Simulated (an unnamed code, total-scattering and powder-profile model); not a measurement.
## The PDF of Ba2MgAl2Sn2

Space group Immm (no. 71), a = 4.5621 Å, b = 5.0693 Å, c = 20.2661 Å.

```
site  atom    x    y       z
  4i    Ba  1/2  1/2  0.6769
  4i    Sn  1/2  1/2  0.8656
  4j    Al    0  1/2  0.9399
  2b    Mg  1/2    0       0
```

The structure is made up (other elements in a known structure type) and was relaxed with DFT (PBE) in that symmetry; it need not be stable.

G(r) = 4πr[ρ(r) − ρ₀] is calculated in real space: each pair gives a Gaussian of variance (Ui + Uj)(1 − δ₂/r² + Qbroad²r²) and weight bi bj/⟨b⟩², damped by exp(−(Qdamp r)²/2) and cut at Qmax. Settings: X-ray weights (bi = Z), Uiso Ba 0.0056, Sn 0.0078, Al 0.01, Mg 0.0116 Å², Qmax 27 Å⁻¹, Qdamp 0.03 Å⁻¹, Qbroad 0.01 Å⁻¹, δ₂ 2 Å², r up to 15.0 Å.

Q: Where are the maxima of G(r), and which pairs make the first ones?

| maximum (Å) | G (Å⁻²) | heaviest pairs near it |
| --- | --- | --- |
| 2.73 | -0.3 | Sn–Al 2.733 Å, 2 per Sn on average |
| 3.52 | 4.9 | Ba–Sn 3.517 Å, 4 per Ba on average |

Weights bi bj/⟨b⟩² an atom pair: Ba–Ba 2.46, Ba–Sn 2.20, Ba–Al 0.57, Ba–Mg 0.53, Sn–Sn 1.96, Sn–Al 0.51, Sn–Mg 0.47, Al–Al 0.13, Al–Mg 0.12, Mg–Mg 0.11.

Further pairs under 3.3 Å, not among the heaviest above: Al–Al 2.435 Å, 1 per Al.

Maxima of clear prominence from the shortest distance on, r in Å (G in Å⁻²): 2.73 (-0.3), 3.52 (4.9), 4.53 (3.2), 5.07 (0.0), 5.83 (1.8), 6.36 (-0.9), 6.82 (1.3), 7.19 (2.2), 7.89 (2.9), 8.56 (-0.2), 9.20 (0.2), 10.18 (1.7), 10.66 (2.4), 11.11 (0.8), 11.69 (0.7), 12.51 (0.5), 12.89 (3.2), 13.70 (0.8), 14.40 (3.9).

```json
{"r (Å)": "1.00", "G (Å⁻²)": "-0.37"}
{"r (Å)": "1.20", "G (Å⁻²)": "-0.45"}
{"r (Å)": "1.40", "G (Å⁻²)": "-0.52"}
{"r (Å)": "1.60", "G (Å⁻²)": "-0.60"}
{"r (Å)": "1.80", "G (Å⁻²)": "-0.68"}
{"r (Å)": "2.00", "G (Å⁻²)": "-0.75"}
{"r (Å)": "2.20", "G (Å⁻²)": "-0.82"}
{"r (Å)": "2.40", "G (Å⁻²)": "-0.84"}
{"r (Å)": "2.60", "G (Å⁻²)": "-0.58"}
{"r (Å)": "2.80", "G (Å⁻²)": "-0.42"}
{"r (Å)": "3.00", "G (Å⁻²)": "-1.07"}
{"r (Å)": "3.20", "G (Å⁻²)": "-1.08"}
{"r (Å)": "3.40", "G (Å⁻²)": "2.27"}
{"r (Å)": "3.60", "G (Å⁻²)": "3.59"}
{"r (Å)": "3.80", "G (Å⁻²)": "0.40"}
{"r (Å)": "4.00", "G (Å⁻²)": "-1.05"}
{"r (Å)": "4.20", "G (Å⁻²)": "-1.10"}
{"r (Å)": "4.40", "G (Å⁻²)": "0.70"}
{"r (Å)": "4.60", "G (Å⁻²)": "2.37"}
{"r (Å)": "4.80", "G (Å⁻²)": "-1.38"}
{"r (Å)": "5.00", "G (Å⁻²)": "-0.31"}
{"r (Å)": "5.20", "G (Å⁻²)": "-0.87"}
{"r (Å)": "5.40", "G (Å⁻²)": "-1.22"}
{"r (Å)": "5.60", "G (Å⁻²)": "-0.53"}
{"r (Å)": "5.80", "G (Å⁻²)": "1.72"}
{"r (Å)": "6.00", "G (Å⁻²)": "0.08"}
{"r (Å)": "6.20", "G (Å⁻²)": "-1.54"}
{"r (Å)": "6.40", "G (Å⁻²)": "-0.95"}
{"r (Å)": "6.60", "G (Å⁻²)": "-1.02"}
{"r (Å)": "6.80", "G (Å⁻²)": "1.23"}
{"r (Å)": "7.00", "G (Å⁻²)": "0.57"}
{"r (Å)": "7.20", "G (Å⁻²)": "2.17"}
{"r (Å)": "7.40", "G (Å⁻²)": "0.42"}
{"r (Å)": "7.60", "G (Å⁻²)": "-1.29"}
{"r (Å)": "7.80", "G (Å⁻²)": "2.04"}
{"r (Å)": "8.20", "G (Å⁻²)": "-1.64"}
{"r (Å)": "8.40", "G (Å⁻²)": "-0.98"}
{"r (Å)": "8.60", "G (Å⁻²)": "-0.18"}
{"r (Å)": "8.80", "G (Å⁻²)": "-0.92"}
{"r (Å)": "9.00", "G (Å⁻²)": "-1.60"}
{"r (Å)": "9.20", "G (Å⁻²)": "0.20"}
{"r (Å)": "9.40", "G (Å⁻²)": "-1.39"}
{"r (Å)": "9.60", "G (Å⁻²)": "-0.96"}
{"r (Å)": "9.80", "G (Å⁻²)": "-0.41"}
{"r (Å)": "10.00", "G (Å⁻²)": "0.53"}
{"r (Å)": "10.20", "G (Å⁻²)": "1.65"}
{"r (Å)": "10.40", "G (Å⁻²)": "0.77"}
{"r (Å)": "10.60", "G (Å⁻²)": "2.08"}
{"r (Å)": "10.80", "G (Å⁻²)": "0.40"}
{"r (Å)": "11.00", "G (Å⁻²)": "-0.20"}
{"r (Å)": "11.20", "G (Å⁻²)": "0.10"}
{"r (Å)": "11.40", "G (Å⁻²)": "-1.15"}
{"r (Å)": "11.60", "G (Å⁻²)": "0.38"}
{"r (Å)": "11.80", "G (Å⁻²)": "0.21"}
{"r (Å)": "12.00", "G (Å⁻²)": "-0.18"}
{"r (Å)": "12.20", "G (Å⁻²)": "-1.76"}
{"r (Å)": "12.40", "G (Å⁻²)": "-0.31"}
{"r (Å)": "12.60", "G (Å⁻²)": "0.13"}
{"r (Å)": "12.80", "G (Å⁻²)": "2.03"}
{"r (Å)": "13.00", "G (Å⁻²)": "1.50"}
{"r (Å)": "13.20", "G (Å⁻²)": "-0.96"}
{"r (Å)": "13.40", "G (Å⁻²)": "-2.39"}
{"r (Å)": "13.60", "G (Å⁻²)": "-0.23"}
{"r (Å)": "13.80", "G (Å⁻²)": "-0.03"}
{"r (Å)": "14.00", "G (Å⁻²)": "-0.84"}
{"r (Å)": "14.20", "G (Å⁻²)": "0.66"}
{"r (Å)": "14.40", "G (Å⁻²)": "3.91"}
{"r (Å)": "14.60", "G (Å⁻²)": "0.84"}
{"r (Å)": "14.80", "G (Å⁻²)": "-1.43"}
{"r (Å)": "15.00", "G (Å⁻²)": "-1.05"}
```

Cost of the run (unnamed code, cell relaxation, PBE, Ba2MgAl2Sn2, 7 atoms, k-mesh 8×8×8, cutoff 420 eV): 60 s of wall time on 4 threads of Intel Xeon Platinum 8375C at 2.90GHz (Ice Lake), shared host.

[Logs are printed without paths, hosts, clocks, repeated set-up lines and the standing remarks that a program may print on its own settings, such as how far it seeks lower states.]

[A formula made up here can match a known compound.]
